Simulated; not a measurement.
Consider OsO2 (1T sheet).

The cell holds 3 atoms: 1 Os and 2 O. Its edges and angles: a = 2.736 Å, b = 2.736 Å, c = 28.793 Å, α = 90.0°, β = 90.0°, γ = 120.0°. Vacuum lies along c.

```xyz
3
Lattice="1.9346 -1.9346 0.0000 -1.9346 0.0000 -1.9346 16.6236 16.6236 -16.6236" Properties=species:S:1:pos:R:3
Os    5.3395    5.3395   -5.3395
O     5.4410    5.4410   -7.3756
O     5.2380    3.3033   -5.2380
```

The structure was relaxed with PBEsol. The structure was generated from a model, not taken from a measurement. The runs that relaxed it are not among those shown. The program's search for lower electronic states was switched off, so nothing shows that the state found is the lowest. Spin-orbit coupling is left out unless a run names it. PAW set soft_2, made with PBE.

A constrained-RPA run (non-magnetic PBEsol; Os d + anion p, bands v8 to c3, 6×6×1 mesh, medium accuracy) builds 11 functions on bands 13 eV wide, with 16.0 electrons in the window. The bare on-site interaction is 15.3 eV and the bare J 0.62 eV.

**Question.** What U and J survive the screening?

On the Os d shell, U = 8.28 eV (54 % of the bare value), U′ = 7.33 eV, J = 0.47 eV.

The parent state is non-magnetic and the interaction static (zero frequency); U depends on the window and the orbitals, so it belongs to this model alone. Spin-orbit coupling, which is strong for atoms this heavy, is left out. A window that holds the anion p bands defines a model with explicit ligands; its U belongs to that model and is not the U of DFT+U.

Run time: 3.7 min on 4 threads of Arm Neoverse V1, shared host (SCF and constrained RPA, PBEsol, OsO2, 3 atoms, k-mesh 12×12×1, cutoff 420 eV, screening k-mesh 6×6×1).

[Paths, hosts, dates, memory and timing lines, banners, echoed tables and standing remarks are left out of the program output.]

[Logs are printed without paths, hosts, clocks, repeated set-up lines and the standing remarks that a program may print on its own settings, such as how far it seeks lower states.]

[Runs of the session that timed out or met a known fault of the program may be left out.]

[Hosts, paths, dates, database ids (printed as entryN), source tags and the programs' standing remarks are cut or masked in the printed files.]
